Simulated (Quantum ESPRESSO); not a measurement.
# 1T-ZrS2, 1 layer: k-mesh convergence, part 2 of 3

Wanted: the cheapest sound input for 1T-ZrS2, 1 layer, from a series that sets result against time.

Quantum ESPRESSO 7.5; plane-wave DFT, PBE, GBRV ultrasoft pseudopotentials.

So far. Step 2 (Ground state: 20×20×1 points): The run needed 29 iterations to bring the estimated error under 1e-07 Ry; the largest force on any atom, held or free, is 1.28 eV/Å. Step 2 (Ground state: 20×20×1 points): Inside the slab this potential holds the local part of the pseudopotentials, which can be repulsive at the nuclei; only its value in the vacuum has a meaning of its own.

## Step 3: Ground state: 15×15×1 points

Input file c1.in:

```
&control
  prefix = 'c1'
  outdir = './out'
  pseudo_dir = './pseudo'
  calculation = 'scf'
  tprnfor = .true.
/
&system
  ibrav = 0
  nat = 3
  ntyp = 2
  ecutwfc = 40
  ecutrho = 200
  occupations = 'smearing'
  smearing = 'fd'
  degauss = 0.004
  assume_isolated = 'esm'
  esm_bc = 'bc1'
/
&electrons
  conv_thr = 1e-07
  mixing_beta = 0.4
  electron_maxstep = 120
  mixing_mode = 'local-TF'
/
ATOMIC_SPECIES
  S   32.0600  s_pbe_v1.4.uspp.F.UPF
  Zr  91.2240  zr_pbe_v1.uspp.F.UPF
CELL_PARAMETERS angstrom
  3.68000000000000 0.00000000000000 0.00000000000000
  -1.84000000000000 3.18697348592673 0.00000000000000
  0.00000000000000 0.00000000000000 20.15080413016529
ATOMIC_POSITIONS crystal
  S   0.666666666667 0.333333333333 -0.078180605345
  Zr  0.000000000000 0.000000000000 0.000000000000
  S   0.333333333333 0.666666666667 0.078180605345
K_POINTS automatic
  15 15 1 0 0 0
```

Command:

```sh
OMP_NUM_THREADS=1 mpirun -n 4 pw.x -nk 4 -in c1.in > c1.out
```

Output:

```text
[banner, memory and clock lines left out]
Program PWSCF v.7.5 starts
[...]
Message from routine setup:
[...]
number of electrons       =        24.00
     number of Kohn-Sham states=           16
     kinetic-energy cutoff     =      40.0000  Ry
     charge density cutoff     =     200.0000  Ry
[...]
number of k points=    27  Fermi-Dirac smearing, width (Ry)=  0.0040
[...]
Dense  grid:    76287 G-vectors     FFT dimensions: (  32,  32, 180)
[...]
negative rho (up, down):  6.126E-02 0.000E+00
     Starting wfcs are   21 randomized atomic wfcs
[...]
negative rho (up, down):  6.108E-02 0.000E+00
[...]
estimated scf accuracy    <       0.30627545 Ry
[...]
negative rho (up, down):  6.099E-02 0.000E+00
[...]
estimated scf accuracy    <       0.11077559 Ry
[...]
negative rho (up, down):  6.163E-02 0.000E+00
[...]
estimated scf accuracy    <       0.04373958 Ry
[...]
negative rho (up, down):  6.277E-02 0.000E+00
[...]
estimated scf accuracy    <       0.02613207 Ry
[...]
negative rho (up, down):  6.171E-02 0.000E+00
[...]
estimated scf accuracy    <       0.06596076 Ry
[...]
negative rho (up, down):  6.174E-02 0.000E+00
[...]
estimated scf accuracy    <       0.03699866 Ry
[...]
negative rho (up, down):  6.201E-02 0.000E+00
[...]
estimated scf accuracy    <       0.03728986 Ry
[...]
negative rho (up, down):  6.209E-02 0.000E+00
[...]
estimated scf accuracy    <       0.03060081 Ry
[...]
negative rho (up, down):  6.233E-02 0.000E+00
[...]
estimated scf accuracy    <       0.01791162 Ry
[...]
negative rho (up, down):  6.376E-02 0.000E+00
[...]
estimated scf accuracy    <       0.01040333 Ry
[...]
negative rho (up, down):  6.293E-02 0.000E+00
[...]
estimated scf accuracy    <       0.00494231 Ry
[...]
negative rho (up, down):  6.301E-02 0.000E+00
[...]
estimated scf accuracy    <       0.00170452 Ry
[...]
negative rho (up, down):  6.302E-02 0.000E+00
[...]
estimated scf accuracy    <       0.00228523 Ry
[...]
negative rho (up, down):  6.365E-02 0.000E+00
[...]
estimated scf accuracy    <       0.00118404 Ry
[...]
negative rho (up, down):  6.366E-02 0.000E+00
[...]
estimated scf accuracy    <       0.00087693 Ry
[...]
negative rho (up, down):  6.363E-02 0.000E+00
[...]
estimated scf accuracy    <       0.00047162 Ry
[...]
negative rho (up, down):  6.358E-02 0.000E+00
[...]
estimated scf accuracy    <       0.00041666 Ry
[...]
negative rho (up, down):  6.356E-02 0.000E+00
[...]
estimated scf accuracy    <       0.00022980 Ry
[...]
negative rho (up, down):  6.364E-02 0.000E+00
[...]
estimated scf accuracy    <       0.00038438 Ry
[...]
negative rho (up, down):  6.363E-02 0.000E+00
[...]
estimated scf accuracy    <       0.00001511 Ry
[...]
negative rho (up, down):  6.370E-02 0.000E+00
[...]
estimated scf accuracy    <       0.00001433 Ry
[...]
negative rho (up, down):  6.375E-02 0.000E+00
[...]
estimated scf accuracy    <       0.00000344 Ry
[...]
negative rho (up, down):  6.376E-02 0.000E+00
[...]
estimated scf accuracy    <       0.00000137 Ry
[...]
negative rho (up, down):  6.372E-02 0.000E+00
[...]
estimated scf accuracy    <       0.00000116 Ry
[...]
negative rho (up, down):  6.371E-02 0.000E+00
[...]
estimated scf accuracy    <       0.00000199 Ry
[...]
negative rho (up, down):  6.368E-02 0.000E+00
[...]
estimated scf accuracy    <       0.00000038 Ry
[...]
negative rho (up, down):  6.365E-02 0.000E+00
[...]
estimated scf accuracy    <       0.00000011 Ry
[...]
negative rho (up, down):  6.363E-02 0.000E+00
[...]
the Fermi energy is    -5.9997 ev
!    total energy              =    -147.68152913 Ry
     estimated scf accuracy    <       0.00000006 Ry
     smearing contrib. (-TS)   =      -0.00000166 Ry
     internal energy E=F+TS    =    -147.68152748 Ry
[...]
one-electron contribution =     438.83135629 Ry
     hartree contribution      =    -223.07051949 Ry
     xc contribution           =     -34.52218366 Ry
     ewald contribution        =    -328.92018062 Ry
     convergence has been achieved in  28 iterations
     negative rho (up, down):  6.363E-02 0.000E+00
[...]
Total force =     0.070881     Total SCF correction =     0.000009
[...]
```

Elapsed: 39 s, on 4 MPI ranks of Intel Xeon 6975P-C (Granite Rapids), shared host; peak memory 0.63 GiB.

Numbers from this step:

- Fermi energy: -6.000 eV
- valence top, on the run's zero: -6.378 eV
- conduction bottom, on the run's zero: -5.559 eV
- gap by band count: 0.8188 eV
- vacuum line at the lower end of the cell, over the valence top: 6.378 eV
- vacuum line at the upper end of the cell, over the valence top: 6.378 eV

The program's own clock; routines nest. Time by routine:

| routine | wall time (s) | calls |
| --- | --- | --- |
| PWSCF | 37.78 | 1 |
| electrons | 35.04 | 1 |
| c_bands | 17.64 | 28 |
| cegterg | 14.09 | 196 |
| h_psi | 11.47 | 955 |
| fftw | 9.73 | 19688 |
| vloc_psi | 9.64 | 955 |
| mix_rho | 6.42 | 28 |
| sum_band | 6.36 | 28 |
| newd | 3.37 | 29 |
| ffts | 2.83 | 3378 |
| init_run | 2.33 | 1 |
| calbec | 1.29 | 1179 |
| v_of_rho | 1.24 | 29 |

Counted from each run's own zero (the valence top), the vacuum level differs from the first run's by -3 meV.

## Step 4: SCF with pw.x: 10×10×1 points

c2.in is the input of step 3 with these lines changed:

```diff
@@ -1,3 +1,3 @@
 &control
-  prefix = 'c1'
+  prefix = 'c2'
   outdir = './out'
@@ -37,2 +37,2 @@
 K_POINTS automatic
-  15 15 1 0 0 0
+  10 10 1 0 0 0
```

Command:

```sh
OMP_NUM_THREADS=1 mpirun -n 4 pw.x -nk 4 -in c2.in > c2.out
```

Output:

```text
[banner, memory and clock lines left out]
Program PWSCF v.7.5 starts
[...]
Message from routine setup:
[...]
number of electrons       =        24.00
     number of Kohn-Sham states=           16
     kinetic-energy cutoff     =      40.0000  Ry
     charge density cutoff     =     200.0000  Ry
[...]
number of k points=    14  Fermi-Dirac smearing, width (Ry)=  0.0040
[...]
Dense  grid:    76287 G-vectors     FFT dimensions: (  32,  32, 180)
[...]
negative rho (up, down):  6.126E-02 0.000E+00
     Starting wfcs are   21 randomized atomic wfcs
[...]
negative rho (up, down):  6.104E-02 0.000E+00
[...]
estimated scf accuracy    <       0.30603570 Ry
[...]
negative rho (up, down):  6.093E-02 0.000E+00
[...]
estimated scf accuracy    <       0.11139377 Ry
[...]
negative rho (up, down):  6.171E-02 0.000E+00
[...]
estimated scf accuracy    <       0.04471700 Ry
[...]
negative rho (up, down):  6.363E-02 0.000E+00
[...]
estimated scf accuracy    <       0.02748620 Ry
[...]
negative rho (up, down):  6.171E-02 0.000E+00
[...]
estimated scf accuracy    <       0.08248998 Ry
[...]
negative rho (up, down):  6.165E-02 0.000E+00
[...]
estimated scf accuracy    <       0.03862413 Ry
[...]
negative rho (up, down):  6.185E-02 0.000E+00
[...]
estimated scf accuracy    <       0.04459496 Ry
[...]
negative rho (up, down):  6.169E-02 0.000E+00
[...]
estimated scf accuracy    <       0.03865438 Ry
[...]
negative rho (up, down):  6.226E-02 0.000E+00
[...]
estimated scf accuracy    <       0.02586848 Ry
[...]
negative rho (up, down):  6.231E-02 0.000E+00
[...]
estimated scf accuracy    <       0.01053166 Ry
[...]
negative rho (up, down):  6.268E-02 0.000E+00
[...]
estimated scf accuracy    <       0.01060012 Ry
[...]
negative rho (up, down):  6.329E-02 0.000E+00
[...]
estimated scf accuracy    <       0.00162448 Ry
[...]
negative rho (up, down):  6.351E-02 0.000E+00
[...]
estimated scf accuracy    <       0.00777165 Ry
[...]
negative rho (up, down):  6.356E-02 0.000E+00
[...]
estimated scf accuracy    <       0.00796878 Ry
[...]
negative rho (up, down):  6.345E-02 0.000E+00
[...]
estimated scf accuracy    <       0.00278483 Ry
[...]
negative rho (up, down):  6.352E-02 0.000E+00
[...]
estimated scf accuracy    <       0.00074616 Ry
[...]
negative rho (up, down):  6.337E-02 0.000E+00
[...]
estimated scf accuracy    <       0.00003766 Ry
[...]
negative rho (up, down):  6.357E-02 0.000E+00
[...]
estimated scf accuracy    <       0.00007196 Ry
[...]
negative rho (up, down):  6.357E-02 0.000E+00
[...]
estimated scf accuracy    <       0.00003137 Ry
[...]
negative rho (up, down):  6.356E-02 0.000E+00
[...]
estimated scf accuracy    <       0.00001482 Ry
[...]
negative rho (up, down):  6.362E-02 0.000E+00
[...]
estimated scf accuracy    <       0.00001115 Ry
[...]
negative rho (up, down):  6.362E-02 0.000E+00
[...]
estimated scf accuracy    <       0.00000599 Ry
[...]
negative rho (up, down):  6.362E-02 0.000E+00
[...]
estimated scf accuracy    <       0.00000098 Ry
[...]
negative rho (up, down):  6.363E-02 0.000E+00
[...]
estimated scf accuracy    <       0.00000057 Ry
[...]
negative rho (up, down):  6.363E-02 0.000E+00
[...]
estimated scf accuracy    <       0.00000021 Ry
[...]
negative rho (up, down):  6.363E-02 0.000E+00
[...]
estimated scf accuracy    <       0.00000014 Ry
[...]
negative rho (up, down):  6.363E-02 0.000E+00
[...]
the Fermi energy is    -5.9962 ev
!    total energy              =    -147.68149758 Ry
     estimated scf accuracy    <          7.9E-09 Ry
     smearing contrib. (-TS)   =      -0.00000250 Ry
     internal energy E=F+TS    =    -147.68149508 Ry
[...]
one-electron contribution =     438.83399641 Ry
     hartree contribution      =    -223.07297179 Ry
     xc contribution           =     -34.52233909 Ry
     ewald contribution        =    -328.92018062 Ry
     convergence has been achieved in  27 iterations
     negative rho (up, down):  6.363E-02 0.000E+00
[...]
Total force =     0.070764     Total SCF correction =     0.000221
[...]
```

The job ended after 29 s (4 MPI ranks; peak memory 0.56 GiB; 1.9 min of CPU time).

This step gave:

```
free energy                                                    : -2009.3091 eV
Fermi energy                                                   : -5.996 eV
valence top, on the run's zero                                 : -6.380 eV
conduction bottom, on the run's zero                           : -5.571 eV
gap by band count                                              : 0.8094 eV
vacuum line at the lower end of the cell, over the valence top : 6.380 eV
vacuum line at the upper end of the cell, over the valence top : 6.380 eV
```

The program's own clock; routines nest. Time by routine:

| routine | wall time (s) | calls |
| --- | --- | --- |
| PWSCF | 28.51 | 1 |
| electrons | 25.99 | 1 |
| c_bands | 10.35 | 27 |
| cegterg | 8.08 | 108 |
| h_psi | 6.77 | 528 |
| mix_rho | 5.96 | 27 |
| fftw | 5.93 | 11202 |
| vloc_psi | 5.84 | 528 |
| sum_band | 5.09 | 27 |
| newd | 3.44 | 28 |
| ffts | 2.84 | 3253 |
| init_run | 2.18 | 1 |
| v_of_rho | 1.16 | 28 |
| hinit0 | 1.02 | 1 |

Counted from each run's own zero (the valence top), the vacuum level differs from the first run's by -0 meV.

## Step 5: SCF with pw.x: 8×8×1 points

c3.in is the input of step 4 with these lines changed:

```diff
@@ -1,3 +1,3 @@
 &control
-  prefix = 'c2'
+  prefix = 'c3'
   outdir = './out'
@@ -37,2 +37,2 @@
 K_POINTS automatic
-  10 10 1 0 0 0
+  8 8 1 0 0 0
```

Command:

```sh
OMP_NUM_THREADS=1 mpirun -n 4 pw.x -nk 4 -in c3.in > c3.out
```

Output:

```text
[banner, memory and clock lines left out]
Program PWSCF v.7.5 starts
[...]
Message from routine setup:
[...]
number of electrons       =        24.00
     number of Kohn-Sham states=           16
     kinetic-energy cutoff     =      40.0000  Ry
     charge density cutoff     =     200.0000  Ry
[...]
number of k points=    10  Fermi-Dirac smearing, width (Ry)=  0.0040
[...]
Dense  grid:    76287 G-vectors     FFT dimensions: (  32,  32, 180)
[...]
negative rho (up, down):  6.126E-02 0.000E+00
     Starting wfcs are   21 randomized atomic wfcs
[...]
negative rho (up, down):  6.106E-02 0.000E+00
[...]
estimated scf accuracy    <       0.30604577 Ry
[...]
negative rho (up, down):  6.095E-02 0.000E+00
[...]
estimated scf accuracy    <       0.11049393 Ry
[...]
negative rho (up, down):  6.173E-02 0.000E+00
[...]
estimated scf accuracy    <       0.04229712 Ry
[...]
negative rho (up, down):  6.129E-02 0.000E+00
[...]
estimated scf accuracy    <       0.02632679 Ry
[...]
negative rho (up, down):  6.177E-02 0.000E+00
[...]
estimated scf accuracy    <       0.03969329 Ry
[...]
negative rho (up, down):  6.175E-02 0.000E+00
[...]
estimated scf accuracy    <       0.02490829 Ry
[...]
negative rho (up, down):  6.228E-02 0.000E+00
[...]
estimated scf accuracy    <       0.02687780 Ry
[...]
negative rho (up, down):  6.228E-02 0.000E+00
[...]
estimated scf accuracy    <       0.01643326 Ry
[...]
negative rho (up, down):  6.251E-02 0.000E+00
[...]
estimated scf accuracy    <       0.01510792 Ry
[...]
negative rho (up, down):  6.286E-02 0.000E+00
[...]
estimated scf accuracy    <       0.00395085 Ry
[...]
negative rho (up, down):  6.295E-02 0.000E+00
[...]
estimated scf accuracy    <       0.00102465 Ry
[...]
negative rho (up, down):  6.297E-02 0.000E+00
[...]
estimated scf accuracy    <       0.00129881 Ry
[...]
negative rho (up, down):  6.393E-02 0.000E+00
[...]
estimated scf accuracy    <       0.00034704 Ry
[...]
negative rho (up, down):  6.386E-02 0.000E+00
[...]
estimated scf accuracy    <       0.00492242 Ry
[...]
negative rho (up, down):  6.378E-02 0.000E+00
[...]
estimated scf accuracy    <       0.00480841 Ry
[...]
negative rho (up, down):  6.382E-02 0.000E+00
[...]
estimated scf accuracy    <       0.00111360 Ry
[...]
negative rho (up, down):  6.366E-02 0.000E+00
[...]
estimated scf accuracy    <       0.00003482 Ry
[...]
negative rho (up, down):  6.361E-02 0.000E+00
[...]
estimated scf accuracy    <       0.00000191 Ry
[...]
negative rho (up, down):  6.360E-02 0.000E+00
[...]
estimated scf accuracy    <       0.00000213 Ry
[...]
negative rho (up, down):  6.357E-02 0.000E+00
[...]
estimated scf accuracy    <       0.00000868 Ry
[...]
negative rho (up, down):  6.361E-02 0.000E+00
[...]
estimated scf accuracy    <       0.00002538 Ry
[...]
negative rho (up, down):  6.362E-02 0.000E+00
[...]
estimated scf accuracy    <       0.00000082 Ry
[...]
negative rho (up, down):  6.362E-02 0.000E+00
[...]
estimated scf accuracy    <       0.00000173 Ry
[...]
negative rho (up, down):  6.363E-02 0.000E+00
[...]
estimated scf accuracy    <       0.00000019 Ry
[...]
negative rho (up, down):  6.364E-02 0.000E+00
[...]
estimated scf accuracy    <       0.00000035 Ry
[...]
negative rho (up, down):  6.364E-02 0.000E+00
[...]
estimated scf accuracy    <       0.00000029 Ry
[...]
negative rho (up, down):  6.363E-02 0.000E+00
[...]
estimated scf accuracy    <       0.00000015 Ry
[...]
negative rho (up, down):  6.363E-02 0.000E+00
[...]
the Fermi energy is    -5.9922 ev
!    total energy              =    -147.68137344 Ry
     estimated scf accuracy    <       0.00000004 Ry
     smearing contrib. (-TS)   =      -0.00000350 Ry
     internal energy E=F+TS    =    -147.68136994 Ry
[...]
one-electron contribution =     438.82987817 Ry
     hartree contribution      =    -223.06846584 Ry
     xc contribution           =     -34.52260165 Ry
     ewald contribution        =    -328.92018062 Ry
     convergence has been achieved in  28 iterations
     negative rho (up, down):  6.363E-02 0.000E+00
[...]
Total force =     0.071218     Total SCF correction =     0.000536
[...]
```

The job ended after 31 s (4 MPI ranks; peak memory 0.46 GiB).

Numbers from this step:

| Quantity | Value |
| --- | --- |
| free energy | -2009.3074 eV |
| Fermi energy | -5.992 eV |
| conduction bottom, on the run's zero | -5.572 eV |
| gap by band count | 0.8077 eV |

The program's own clock; routines nest. Time by routine:

| routine | wall time (s) | calls |
| --- | --- | --- |
| PWSCF | 30.69 | 1 |
| electrons | 28.06 | 1 |
| c_bands | 10.33 | 28 |
| cegterg | 8.38 | 84 |
| mix_rho | 7.06 | 28 |
| h_psi | 6.88 | 529 |
| vloc_psi | 5.9 | 529 |
| fftw | 5.88 | 9894 |
| sum_band | 5.5 | 28 |
| newd | 3.77 | 29 |
| ffts | 3.45 | 3378 |
| init_run | 2.24 | 1 |
| v_of_rho | 1.42 | 29 |
| hinit0 | 1.03 | 1 |

Counted from each run's own zero (the valence top), the vacuum level differs from the first run's by -1 meV.

(Continued in part 3 of 3.)

[Logs are printed without paths, hosts, clocks, repeated set-up lines and the standing remarks that a program may print on its own settings, such as how far it seeks lower states.]

[Hosts, paths, dates, database ids (printed as entryN), source tags and the programs' standing remarks are cut or masked in the printed files.]

[Maps of the electrostatic potential energy from the unnamed code leave out the sawtooth potential of an applied field or a dipole correction, so their vacuum need not be flat; planar profiles and work functions include it.]
